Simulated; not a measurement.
# ScI3 (model cell, started as ReO3 type): a soft mode frozen in

Aim: this structure of ScI3 (model cell, started as ReO3 type) is to be tested for unstable modes, and one is followed downhill.

Program: an electronic-structure code. Level of theory: DFT PBEsol, scalar-relativistic, plane waves, PAW. Results are calculated unless marked as measured.

This is a report of a sequence of runs, with most program output left out.

The structure was built from a prototype and need not be the compound's stable phase.

### 1. The starting structure

It takes space group Pm-3m (No. 221, cubic). The conventional cell has a = 5.676 Å, b = 5.676 Å, c = 5.676 Å, α = 90.00°, β = 90.00°, γ = 90.00°. Sc has 6 I at 2.84 Å nearest. Nearest to I lie 2 Sc at 2.84 Å. Farther neighbours and most contacts between anions are not listed.

As a file:

```cif
data_structure
_symmetry_space_group_name_H-M 'Pm-3m'
_symmetry_Int_Tables_number 221
_cell_length_a 5.6763
_cell_length_b 5.6763
_cell_length_c 5.6763
_cell_angle_alpha 90.000
_cell_angle_beta 90.000
_cell_angle_gamma 90.000
_cell_volume 182.89
loop_
_atom_site_label
_atom_site_type_symbol
_atom_site_symmetry_multiplicity
_atom_site_Wyckoff_symbol
_atom_site_fract_x
_atom_site_fract_y
_atom_site_fract_z
_atom_site_occupancy
Sc1 Sc 1 a 0.00000 0.00000 0.00000 1
I1 I 3 d 0.50000 0.00000 0.00000 1
```

### 2. Phonons on a q mesh

The cell comes from relaxations at this level that are not shown. Stability and thermal properties need the whole zone. Linear response on a 2×2×2 q mesh gives force constants as far as a supercell of that size would, and the tensors from the zone-centre run are typed in so that the long-range dipole term is interpolated apart.

File input.yaml:

```yaml
crystal:
  lattice:
    - [5.6762507146, 0.0, 0.0]
    - [0.0, 5.6762507146, 0.0]
    - [0.0, 0.0, 5.6762507146]
  atoms:
    - { symbol: Sc, position: [0.0, 0.0, 0.0] }
    - { symbol: I, position: [0.5, 0.0, 0.0] }
    - { symbol: I, position: [0.0, 0.5, 0.0] }
    - { symbol: I, position: [0.0, 0.0, 0.5] }
kpoints:
  mp_grid: { grid: [6, 6, 6] }
hamiltonian:
  xc: pbesol
scf:
  occupations: { method: fixed }
output:
  eigenvalues: true
phonons:
  method: dfpt
  qmesh: [2, 2, 2]
  temperatures: { t_max: 1000, t_step: 50 }
  qpath:
    path:
      - [[0.0, 0.0, 0.0], [0.0, 0.5, 0.0], [0.5, 0.5, 0.0], [0.0, 0.0, 0.0], [0.5, 0.5, 0.5], [0.0, 0.5, 0.0]]
      - [[0.5, 0.5, 0.5], [0.5, 0.5, 0.0]]
    npoints: 10
  non_analytic_term:
    high_frequency_dielectric_tensor: [[6.0054, 0.0, 0.0], [0.0, 6.0054, 0.0], [0.0, 0.0, 6.0054]]
    born_effective_charges:
      - { species: Sc, tensor: [[5.7424, 0.0, 0.0], [0.0, 5.7424, 0.0], [0.0, 0.0, 5.7424]] }
      - { species: I, tensor: [[-4.7165, 0.0, 0.0], [0.0, -0.5129, 0.0], [0.0, 0.0, -0.5129]] }
      - { species: I, tensor: [[-0.5129, 0.0, 0.0], [0.0, -4.7165, 0.0], [0.0, 0.0, -0.5129]] }
      - { species: I, tensor: [[-0.5129, 0.0, 0.0], [0.0, -0.5129, 0.0], [0.0, 0.0, -4.7165]] }
    source: "zone-centre run at this cell"
```

Launch:

```
$ dft run input.yaml --threads 4 --pin off --max-ram 7168MiB --backend cpu --events-out ev --progress --plain --runs-dir out
```

Elapsed: 93 s, on 4 threads of Intel Xeon 6975P-C (Granite Rapids), shared host; peak memory 1.5 GiB.

Numbers from this step:

| Item | Value |
| --- | --- |
| gap on the k-mesh | 1.092 eV |
| volume per atom | 45.72 Å³ |
| sum-rule residual before enforcement | 9.74e-5 eV/Å² |
| lowest frequency on the path | -29.69 cm⁻¹ |
| point group | m-3m |
| highest frequency on the path or at a solved wavevector | 238.8 cm⁻¹ |
| highest optical mode at the zone centre (no LO-TO term) | 138.3 cm⁻¹ |
| lowest optical zone-centre mode | 31.49 cm⁻¹ |
| lowest mode on the q mesh (acoustic modes at Γ apart) | -29.69 cm⁻¹ |

Frequencies (cm⁻¹) solved at each irreducible wavevector; negative means imaginary. Frequencies by wavevector, by row:

```
q in reciprocal lattice units  star  mode 1  mode 2  mode 3  mode 4  mode 10  mode 11  mode 12
                        0 0 0     1       0       0       0    31.5    138.3    138.3    138.3
                     0 0 -0.5     3    23.3    23.3    34.3    41.3    138.7    141.3      208
                  0 -0.5 -0.5     3   -29.7    38.7    38.7    41.2    150.5    214.3    214.3
               -0.5 -0.5 -0.5     1   -29.7   -29.7   -29.7    61.8      222      222      222
```

Interpolated from a 2×2×2 q mesh, with the LO-TO term (at Γ the limit along the path; where Γ stands inside the path, tables give the limit on arrival). The phonon branches at the labelled points (cm⁻¹):

```
    point  branch 1  branch 2  branch 3  branch 4  branch 9  branch 10  branch 11  branch 12
        Γ         0         0         0        32        67        138        138        239
  halfway        19        19        33        35       101        138        138        227
        X        23        23        34        41       139        139        141        208
  halfway       -12        33        33        39       130        139        184        209
        M       -30        39        39        41       139        150        214        214
  halfway        11        29        32        36       108        139        154        221
        Γ         0         0         0        32        67        138        138        239
  halfway        11        11        13        50       115        161        161        218
        R       -30       -30       -30        62       159        222        222        222
  halfway       -14        -8        12        50       131        169        195        213
        X        23        23        34        41       139        139        141        208
jump to R       -30       -30       -30        62       159        222        222        222
  halfway       -30       -11       -11        56       145        185        218        218
        M       -30        39        39        41       139        150        214        214
```

Symmetry leaves 4 wavevectors to solve. The lowest mode among them, the acoustic zeros apart, lies at q = (0, -0.5, -0.5) and is imaginary, 29.7i cm⁻¹, so the energy falls along it.

### 3. The mode frozen in, largest atomic shift 0 Å

The mode followed lies at q = (0, -0.5, -0.5) with frequency 29.7i cm⁻¹, the softest among the wavevectors solved. At small amplitude the distorted cell has space group no. 127 by a symmetry search on the positions. The undistorted cell that holds it gives the zero of energy on the same k mesh.

System of this step: ScI3 (model cell, started as ReO3 type). Symmetry: Pm-3m, No. 221, cubic system. The conventional cell has a = 5.676 Å, b = 5.676 Å, c = 5.676 Å, α = 90.00°, β = 90.00°, γ = 90.00°. Nearest to Sc lie 6 I at 2.84 Å. Nearest to I lie 2 Sc at 2.84 Å. Nearest to I lie 2 Sc at 2.84 Å. Farther neighbours and most contacts between anions are not listed.

File input.yaml:

```yaml
crystal:
  lattice:
    - [-5.6762507146, 0.0, 0.0]
    - [0.0, -5.6762507146, -5.6762507146]
    - [0.0, -5.6762507146, 5.6762507146]
  atoms:
    - { symbol: Sc, position: [0.0, 0.5, 0.5] }
    - { symbol: Sc, position: [0.0, 0.0, 0.0] }
    - { symbol: I, position: [0.5, 0.5, 0.5] }
    - { symbol: I, position: [0.5, 0.0, 0.0] }
    - { symbol: I, position: [1.0, 0.75, 0.75] }
    - { symbol: I, position: [1.0, 0.25, 0.25] }
    - { symbol: I, position: [1.0, 0.25, 0.75] }
    - { symbol: I, position: [1.0, 0.75, 0.25] }
kpoints:
  mp_grid: { grid: [6, 4, 4] }
hamiltonian:
  xc: pbesol
scf:
  occupations: { method: gaussian, width: 0.02 }
output:
  forces: true
  stress: true
  eigenvalues: true
```

Elapsed: 4 s, on 4 threads; peak memory 1.2 GiB; 15 s of CPU time.

This step gave:

- pressure: 0.002652 GPa
- energy from the undistorted cell: 0 meV/atom

At this level the gap is 1.09 eV on the k-mesh of the self-consistent run, which can miss the band edges.

### 4. The mode frozen in, largest atomic shift 0.6 Å

The atoms are moved along the unstable eigenvector, the largest shift by 0.6 Å, with the cell fixed.

input.yaml, the sections that differ from step 3:

```yaml
crystal:
  lattice:
    - [-5.6762507146, 0.0, 0.0]
    - [0.0, -5.6762507146, -5.6762507146]
    - [0.0, -5.6762507146, 5.6762507146]
  atoms:
    - { symbol: Sc, position: [0.0, 0.5, 0.5] }
    - { symbol: Sc, position: [0.0, 0.0, 0.0] }
    - { symbol: I, position: [0.5, 0.5, 0.5] }
    - { symbol: I, position: [0.5, 0.0, 0.0] }
    - { symbol: I, position: [1.0, 0.8028517881, 0.6971482119] }
    - { symbol: I, position: [1.0, 0.1971482119, 0.3028517881] }
    - { symbol: I, position: [1.0, 0.3028517881, 0.8028517881] }
    - { symbol: I, position: [1.0, 0.6971482119, 0.1971482119] }
# kpoints, hamiltonian, scf, output: as in step 3
```

It took 4.3 s on 4 threads; peak memory 1.2 GiB; 16 s of CPU time.

This step gave:

```yaml
pressure: -1.102 GPa
gap_on_the_k_mesh: 1.148 eV
energy_from_the_undistorted_cell: -21.97 meV/atom
```

The energy, extrapolated to zero smearing, is -21.97 meV/atom against the undistorted cell.

The run ends at a pressure of -1.10 GPa, with forces up to 0.053 eV/Å.

### 5. Energy along the mode, all amplitudes (two of the runs are shown above)

An imaginary frequency means negative curvature, so the energy should fall and then rise again as anharmonic terms take over.

Numbers from this step:

- depth at the lowest point sampled: 21.97 meV/atom
- largest atomic shift at that point: 0.6 Å

Table of energy from the parent by largest atomic shift:

```
largest atomic shift (Å)  energy from the parent (meV/atom)
                   0.000                                  0
                   0.040                             -0.164
                   0.080                             -0.654
                   0.140                              -1.97
                   0.220                              -4.69
                   0.320                              -9.25
                   0.450                              -15.9
                   0.600                              -22.0
```

Displacement at unit largest shift by atom:

```
atom  x (Å)  y (Å)  z (Å)  size
 Sc1   0.00   0.00   0.00  0.00
 Sc2   0.00   0.00   0.00  0.00
  I3   0.00   0.00   0.00  0.00
  I4   0.00   0.00   0.00  0.00
  I5   0.00   0.00  -1.00  1.00
  I6   0.00   0.00   1.00  1.00
  I7   0.00  -1.00   0.00  1.00
  I8   0.00   1.00   0.00  1.00
```

The lowest of the steps tried is the last one, at 0.6 Å, 22.0 meV/atom below the parent; the bottom of the well need not coincide with a step.

### 6. Relaxation from the frozen mode

Starting from the lowest point found, all atoms and the cell are let go, so that strain and other modes of the same symmetry can join in.

Changes to input.yaml since step 4:

```diff
@@ -19,3 +19,3 @@
 scf:
-  occupations: { method: gaussian, width: 0.02 }
+  occupations: { method: fixed }
 output:
@@ -24 +24,6 @@
   eigenvalues: true
+relax:
+  adjacent_minimum: "off"
+  f_tol: 0.002
+  max_steps: 120
+  cell: { stress_tol: 0.03 }
```

Wall time 33 s (4 threads); peak memory 1.2 GiB.

The steps of the relaxation:

```
step  energy less that of the first step (eV)  largest force component (eV/Å)  pressure (GPa)  volume (Å³)
   1                                   0.0000                          0.0530           -1.10       365.78
   2                                  -0.1712                          0.0900           -0.14       344.09
   3                                  -0.1725                          0.2187           -0.08       334.05
   4                                  -0.2029                          0.0413           -0.03       339.06
   5                                  -0.2064                          0.0041            0.04       336.74
   6                                  -0.2065                          0.0000            0.00       337.16
  7*                                  -0.2036                          0.0000            0.00       337.16
```

Relaxation steps marked * repeat the geometry before them on a plane-wave basis chosen anew for their cell, so energy and pressure can jump there.

Forces are held to the 16 operations that the run works with; a distortion that breaks them can't arise in this run.

```
     cell as run  before  after  change
           a (Å)   5.676  5.686  +0.2 %
           b (Å)   8.027  7.701  -4.1 %
           c (Å)   8.027  7.701  -4.1 %
volume (Å³/atom)   45.72  42.15  -7.8 %
```

The atoms that moved most (Å, as changes of fractional coordinates times the final cell):

```
atom     dx      dy      dz  length
  I6  0.000   0.000   0.255   0.255
  I5  0.000   0.000  -0.255   0.255
  I8  0.000   0.255   0.000   0.255
  I7  0.000  -0.255   0.000   0.255
```

Numbers from this step:

```yaml
pressure: -5.23e-4 GPa
gap_on_the_k_mesh: 1.179 eV
volume_per_atom: 42.15 Å³
```

The distorted start has space group P4/mbm; the relaxation ends in P4/mbm.

### 7. The new phase in its own primitive cell

The relaxed structure is symmetrised, reduced to its primitive cell and relaxed tightly, as its phonons need.

File input.yaml:

```yaml
crystal:
  lattice:
    - [7.7005760731, 0.0, 0.0]
    - [0.0, 7.7005760731, 0.0]
    - [0.0, 0.0, 5.6858152004]
  atoms:
    - { symbol: Sc, position: [0.5, 0.5, 0.0] }
    - { symbol: Sc, position: [0.0, 0.0, 0.0] }
    - { symbol: I, position: [0.5, 0.5, 0.5] }
    - { symbol: I, position: [0.0, 0.0, 0.5] }
    - { symbol: I, position: [0.8262624112, 0.6737375888, 0.0] }
    - { symbol: I, position: [0.1737375888, 0.3262624112, 0.0] }
    - { symbol: I, position: [0.3262624112, 0.8262624112, 0.0] }
    - { symbol: I, position: [0.6737375888, 0.1737375888, 0.0] }
kpoints:
  mp_grid: { grid: [4, 4, 6] }
hamiltonian:
  xc: pbesol
scf:
  occupations: { method: fixed }
output:
  forces: true
  stress: true
  eigenvalues: true
relax:
  adjacent_minimum: "off"
  f_tol: 0.001
  max_steps: 60
  cell: { stress_tol: 0.01 }
```

Elapsed: 11 s, on 4 threads; peak memory 1.2 GiB.

Little changed from the start: no atom moved by 0.005 Å and no cell edge by 0.1 %.

This step gave:

```yaml
pressure: -5.24e-4 GPa
direct_gap_on_mesh: 1.322 eV
```

The largest force component left is 0.020 meV/Å and the pressure is -0.001 GPa, within the tolerances set. The cell now holds 42.15 Å³/atom.

(Continued in part 2 of 2.)

[Logs are printed without paths, hosts, clocks, repeated set-up lines and the standing remarks that a program may print on its own settings, such as how far it seeks lower states.]

[Hosts, paths, dates, database ids (printed as entryN), source tags and the programs' standing remarks are cut or masked in the printed files.]
